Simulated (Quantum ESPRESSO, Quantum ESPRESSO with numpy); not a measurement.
# Carriers in ZnS (2H polytype, cell built by hand), part 7 of 7

Wanted: the gap, valleys, effective masses and constant-relaxation-time transport of ZnS (2H polytype, cell built by hand).

Quantum ESPRESSO 7.5; DFT PBEsol, scalar-relativistic, plane waves, GBRV ultrasoft pseudopotentials.

So far. Step 6 (Bands along a path): On this path the gap is direct, 2.17 eV, with the valence top at Γ and the conduction bottom at Γ. Step 7 (Effective masses): The refined gap is 2.165 eV, within a few meV of the value on the ground-state mesh.

### 8. Transport from the interpolated bands (continued)

Rigid bands, constant relaxation time; rows that the mesh does not resolve are left out; y agrees with x. Transport, by row, the first 40 of 46 rows:

| T (K) | doping (cm^-3, + holes) | mu - E_VBM (eV) | S x (uV/K) | S z (uV/K) | sigma/tau x (1/(Ω m s)) | sigma/tau z (1/(Ω m s)) | kappa_e/tau x (W/(m K s)) | kappa_e/tau z (W/(m K s)) | S² sigma/tau x (W/(m K² s)) | S² sigma/tau z (W/(m K² s)) | R_H, B along z (cm³/C) | Lorenz number (1e-8 V²/K²) | conductivity mass (m_e) | minority/majority carriers | mean S with tau ~ 1/DOS (uV/K) |
| --- | --- | --- | --- | --- | --- | --- | --- | --- | --- | --- | --- | --- | --- | --- | --- |
| 300 | -1.00e21 | 3.214 | -32.8 | -43.3 | 6.49e19 | 7.22e19 | 5.00e14 | 5.74e14 | 6.97e10 | 1.35e11 | -0.00646 | 2.6 | 0.419 | 5.60e-56 | 30.6 |
| 300 | -3.00e20 | 2.845 | -15 | -14.7 | 2.48e19 | 3.12e19 | 1.82e14 | 2.27e14 | 5.62e9 | 6.75e9 | -0.0209 | 2.44 | 0.314 | 3.00e-49 | -3 |
| 300 | -1.00e20 | 2.539 | -26.9 | -27.7 | 1.08e19 | 1.31e19 | 7.76e13 | 9.40e13 | 7.87e9 | 1.00e10 | -0.0625 | 2.39 | 0.243 | 1.20e-43 | -11.7 |
| 300 | -3.00e19 | 2.345 | -57.1 | -59.2 | 3.86e18 | 4.43e18 | 2.65e13 | 3.04e13 | 1.26e10 | 1.55e10 | -0.208 | 2.29 | 0.209 | 7.60e-40 | -30.3 |
| 300 | -3.00e18 | 2.19 | -188.2 | -189.5 | 4.31e17 | 4.80e17 | 2.51e12 | 2.82e12 | 1.53e10 | 1.72e10 | -2.08 | 1.94 | 0.189 | 3.10e-36 | -145.3 |
| 300 | -1.00e18 | 2.152 | -275 | -276.5 | 1.45e17 | 1.61e17 | 8.17e11 | 9.13e11 | 1.10e10 | 1.23e10 | -6.27 | 1.88 | 0.188 | 3.90e-35 | -230.9 |
| 300 | -1.00e17 | 2.089 | -469.4 | -471.2 | 1.46e16 | 1.61e16 | 8.07e10 | 9.00e10 | 3.21e9 | 3.58e9 | -62.8 | 1.85 | 0.187 | 4.60e-33 | -424.8 |
| 300 | 1.00e17 | 0.1636 | 757.1 | 768.4 | 2.86e15 | 1.90e15 | 1.59e10 | 1.20e10 | 1.64e9 | 1.12e9 | 101 | 1.91 | 1.11 | 4.70e-33 | 709.7 |
| 300 | 1.00e18 | 0.104 | 558.8 | 570.1 | 2.86e16 | 1.90e16 | 1.59e11 | 1.20e11 | 8.93e9 | 6.19e9 | 10.1 | 1.92 | 1.11 | 4.60e-35 | 511.5 |
| 300 | 3.00e18 | 0.0752 | 464.4 | 475.7 | 8.58e16 | 5.72e16 | 4.78e11 | 3.62e11 | 1.85e10 | 1.29e10 | 3.34 | 1.92 | 1.11 | 5.10e-36 | 417.2 |
| 300 | 1.00e19 | 0.0429 | 361.5 | 373.2 | 2.86e17 | 1.91e17 | 1.60e12 | 1.21e12 | 3.74e10 | 2.66e10 | 0.996 | 1.93 | 1.11 | 4.40e-37 | 314.7 |
| 300 | 3.00e19 | 0.0113 | 269.5 | 281.8 | 8.56e17 | 5.76e17 | 4.89e12 | 3.71e12 | 6.22e10 | 4.57e10 | 0.326 | 1.97 | 1.11 | 4.30e-38 | 223.6 |
| 300 | 1.00e20 | -0.031 | 175.2 | 189.2 | 2.82e18 | 1.95e18 | 1.71e13 | 1.31e13 | 8.65e10 | 6.98e10 | 0.092 | 2.08 | 1.11 | 2.50e-39 | 131.6 |
| 300 | 3.00e20 | -0.0875 | 106.8 | 121.7 | 8.08e18 | 6.08e18 | 5.42e13 | 4.27e13 | 9.21e10 | 9.00e10 | 0.0274 | 2.26 | 1.14 | 9.40e-41 | 67.3 |
| 300 | 1.00e21 | -0.1921 | 61.6 | 69.3 | 2.54e19 | 2.24e19 | 1.78e14 | 1.58e14 | 9.63e10 | 1.08e11 | 0.00794 | 2.34 | 1.16 | 4.90e-43 | 40.1 |
| 600 | -1.00e21 | 3.192 | -61.8 | -67.3 | 6.41e19 | 7.29e19 | 1.08e15 | 1.24e15 | 2.45e11 | 3.31e11 | -0.00639 | 2.82 | 0.42 | 2.50e-28 | 44 |
| 600 | -3.00e20 | 2.838 | -31.8 | -30.2 | 2.46e19 | 3.08e19 | 3.67e14 | 4.46e14 | 2.49e10 | 2.80e10 | -0.021 | 2.46 | 0.317 | 8.00e-25 | -1.1 |
| 600 | -1.00e20 | 2.531 | -54.2 | -57.3 | 1.06e19 | 1.29e19 | 1.47e14 | 1.77e14 | 3.12e10 | 4.23e10 | -0.0629 | 2.3 | 0.248 | 9.10e-22 | -24.5 |
| 600 | -3.00e19 | 2.331 | -107.1 | -110.5 | 3.74e18 | 4.32e18 | 4.68e13 | 5.50e13 | 4.29e10 | 5.27e10 | -0.209 | 2.1 | 0.215 | 1.50e-19 | -66.5 |
| 600 | -1.00e19 | 2.223 | -178.8 | -181.8 | 1.32e18 | 1.50e18 | 1.54e13 | 1.79e13 | 4.23e10 | 4.97e10 | -0.628 | 1.95 | 0.204 | 3.60e-18 | -130.1 |
| 600 | -3.00e18 | 2.14 | -272.8 | -275.6 | 4.07e17 | 4.60e17 | 4.52e12 | 5.24e12 | 3.03e10 | 3.49e10 | -2.09 | 1.87 | 0.199 | 5.80e-17 | -221.1 |
| 600 | -1.00e18 | 2.078 | -364.4 | -367.2 | 1.37e17 | 1.54e17 | 1.50e12 | 1.73e12 | 1.81e10 | 2.08e10 | -6.28 | 1.84 | 0.198 | 5.90e-16 | -312 |
| 600 | -1.00e17 | 1.956 | -561.5 | -564.3 | 1.37e16 | 1.54e16 | 1.49e11 | 1.72e11 | 4.32e9 | 4.91e9 | -62.8 | 1.83 | 0.197 | 6.20e-14 | -508.7 |
| 600 | 1.00e17 | 0.3834 | 857.1 | 877.1 | 2.70e15 | 2.06e15 | 3.22e10 | 2.70e10 | 1.99e9 | 1.58e9 | 87.9 | 2.04 | 1.13 | 6.20e-14 | 801.1 |
| 600 | 1.00e18 | 0.2643 | 658.8 | 678.7 | 2.70e16 | 2.06e16 | 3.22e11 | 2.70e11 | 1.17e10 | 9.48e9 | 8.78 | 2.04 | 1.13 | 6.20e-16 | 602.8 |
| 600 | 3.00e18 | 0.2073 | 564.2 | 584.1 | 8.11e16 | 6.18e16 | 9.67e11 | 8.10e11 | 2.58e10 | 2.11e10 | 2.93 | 2.04 | 1.13 | 6.90e-17 | 508.3 |
| 600 | 1.00e19 | 0.1443 | 460.9 | 480.8 | 2.70e17 | 2.06e17 | 3.23e12 | 2.70e12 | 5.74e10 | 4.76e10 | 0.876 | 2.04 | 1.13 | 6.10e-18 | 405.1 |
| 600 | 3.00e19 | 0.0854 | 367.6 | 387.4 | 8.09e17 | 6.20e17 | 9.71e12 | 8.14e12 | 1.09e11 | 9.30e10 | 0.29 | 2.05 | 1.13 | 6.50e-19 | 312.1 |
| 600 | 1.00e20 | 0.0161 | 268.3 | 287.8 | 2.67e18 | 2.09e18 | 3.26e13 | 2.75e13 | 1.93e11 | 1.73e11 | 0.0853 | 2.08 | 1.14 | 5.10e-20 | 214.3 |
| 600 | 3.00e20 | -0.0598 | 185.7 | 203.4 | 7.86e18 | 6.43e18 | 9.91e13 | 8.46e13 | 2.71e11 | 2.66e11 | 0.0274 | 2.13 | 1.14 | 3.90e-21 | 135.9 |
| 600 | 1.00e21 | -0.1791 | 112 | 123.5 | 2.53e19 | 2.29e19 | 3.31e14 | 2.99e14 | 3.18e11 | 3.49e11 | 0.00806 | 2.17 | 1.15 | 1.20e-22 | 76.8 |
| 900 | -3.00e20 | 2.822 | -54.5 | -51.1 | 2.44e19 | 3.02e19 | 5.98e14 | 7.06e14 | 7.24e10 | 7.86e10 | -0.0211 | 2.68 | 0.321 | 1.70e-16 | -0.3 |
| 900 | -1.00e20 | 2.517 | -81.2 | -84.5 | 1.04e19 | 1.26e19 | 2.08e14 | 2.50e14 | 6.82e10 | 8.97e10 | -0.0634 | 2.22 | 0.254 | 2.60e-14 | -38.8 |
| 900 | -3.00e19 | 2.306 | -147.5 | -151.9 | 3.57e18 | 4.18e18 | 6.38e13 | 7.60e13 | 7.78e10 | 9.64e10 | -0.211 | 2 | 0.224 | 1.30e-12 | -98.7 |
| 900 | -1.00e19 | 2.18 | -227.8 | -232.1 | 1.25e18 | 1.44e18 | 2.11e13 | 2.50e13 | 6.50e10 | 7.78e10 | -0.632 | 1.89 | 0.214 | 2.00e-11 | -174.3 |
| 900 | -3.00e18 | 2.071 | -325.9 | -330 | 3.83e17 | 4.40e17 | 6.28e12 | 7.43e12 | 4.07e10 | 4.79e10 | -2.11 | 1.84 | 0.21 | 2.70e-10 | -270.5 |
| 900 | -1.00e18 | 1.981 | -418.9 | -423 | 1.28e17 | 1.47e17 | 2.09e12 | 2.47e12 | 2.25e10 | 2.63e10 | -6.32 | 1.83 | 0.209 | 2.60e-9 | -362.9 |
| 900 | -1.00e17 | 1.8 | -616.6 | -620.6 | 1.29e16 | 1.48e16 | 2.08e11 | 2.46e11 | 4.90e9 | 5.68e9 | -63.2 | 1.82 | 0.209 | 2.70e-7 | -560.3 |
| 900 | 1.00e17 | 0.6269 | 918.6 | 937.2 | 2.61e15 | 2.18e15 | 4.64e10 | 4.02e10 | 2.20e9 | 1.91e9 | 84 | 2 | 1.14 | 2.70e-7 | 860.6 |
| 900 | 1.00e18 | 0.4482 | 720.3 | 738.8 | 2.61e16 | 2.18e16 | 4.64e11 | 4.01e11 | 1.35e10 | 1.19e10 | 8.4 | 2 | 1.14 | 2.70e-9 | 662.4 |

Mean of the diagonal. Table of Seebeck coefficient by p-type doping:

```csv
p-type doping (cm^-3),300 K (μV/K),600 K (μV/K),900 K (μV/K)
1.0e17,761,864,925
1.0e18,563,665,726
3.0e18,468,571,632
1.0e19,365,468,528
3.0e19,274,374,434
1.0e20,180,275,333
3.0e20,112,192,244
1.0e21,64.2,116,156
```

Table of density of states by energy, zero at the valence-band maximum; read off at these points:

energy (eV), density of states (states/eV/cell) and a bar:
```
    -1.48       4.97 ##############################
    -1.40       4.29 ##########################
    -1.20       3.64 ######################
    -1.00       3.09 ###################
    -0.80       2.18 #############
    -0.60       1.49 #########
    -0.40       1.05 ######
    -0.20       0.70 ####
     0.00       0.05 
     0.20       0.00 
     0.40       0.00 
     0.60       0.00 
     0.80       0.00 
     1.00       0.00 
     1.20       0.00 
     1.40       0.00 
     1.60       0.00 
     1.80       0.00 
     2.00       0.00 
     2.20       0.01 
     2.40       0.02 
     2.60       0.03 
     2.80       0.05 
     3.00       0.09 #
     3.20       0.39 ##
     3.40       0.90 #####
     3.60       1.79 ###########
```

Settings: bands on 18×18×8 points, 1203 star functions (5 a point), sums on 105×105×55; no shift of the gap.

The thermal density-of-states mass of electrons, 0.18 mₑ, agrees with 0.17 mₑ from the curvature and the valley count.

### 9. Results

```json
{"gap": "2.165 eV, direct", "valence-band maximum": "Γ", "conduction-band minimum": "Γ", "electron masses (mₑ)": "0.156, 0.18, 0.18", "hole masses along [100], from the top branch down (mₑ)": "1.53, 0.172, 1.3", "hole masses along [001], from the top branch down (mₑ)": "1.52, 1.52, 0.142", "Seebeck coefficient at 300 K, p-type 1e19 cm⁻³ (x, y, z)": "362, 362, 373 µV/K"}
```

What this shows: ZnS (2H polytype, cell built by hand) has a direct gap of 2.16 eV at this level, from Γ to Γ, with conductivity masses of 0.17 mₑ (from the curvature) for electrons and 1.1 mₑ (thermal average) for holes. The valence top is 2-fold degenerate, so holes have several branches whose masses depend on direction. At 1e20 cm⁻³ and 300 K the power factor over τ is larger for holes, by a factor of 9.4; equal relaxation times are assumed, which favours heavy bands. Between 1e17 and 1e18 cm⁻³ the Seebeck coefficient of holes falls by 198 µV/K, the (k/e) ln 10 = 198 µV/K a decade of a non-degenerate gas. The Lorenz number goes from 1.91 there (1.86 for one parabolic band at constant τ) to 2.34 at 1e21 cm⁻³, near the degenerate limit of 2.44, in 1e-8 V²/K². Semilocal functionals usually give gaps that are too small, and light masses that are too light along with them. The cell was built by hand with ideal stacking and relaxed free-standing, without a substrate.

Wall times in the study that this comes from, which may hold more runs than are used here (Quantum ESPRESSO's pw.x, PBEsol, ZnS, 4 atoms, cutoff 45 Ry), all on 4 MPI ranks of Intel Xeon at 2.70GHz, shared host:

| run | k-mesh | dense mesh | runs | wall time |
| --- | --- | --- | --- | --- |
| SCF | 6×6×4 | – | 1 | 14 s |
| cell relaxation | 9×9×4 | – | 1 | 2.9 min |
| SCF | 9×9×4 | – | 1 | 24 s |
| states at fixed density | 18×18×8 | 18×18×8 | 1 | 48 s |
| bands at fixed density | – | – | 2 | 21 to 32 s each |

Each time is that of one step. Some steps read the files of earlier runs, which need not all be listed here.

[Launcher and loader lines and one remark on files are left out of these logs.]

[Logs are printed without paths, hosts, clocks, repeated set-up lines and the standing remarks that a program may print on its own settings, such as how far it seeks lower states.]

[Hosts, paths, dates, database ids (printed as entryN), source tags and the programs' standing remarks are cut or masked in the printed files.]
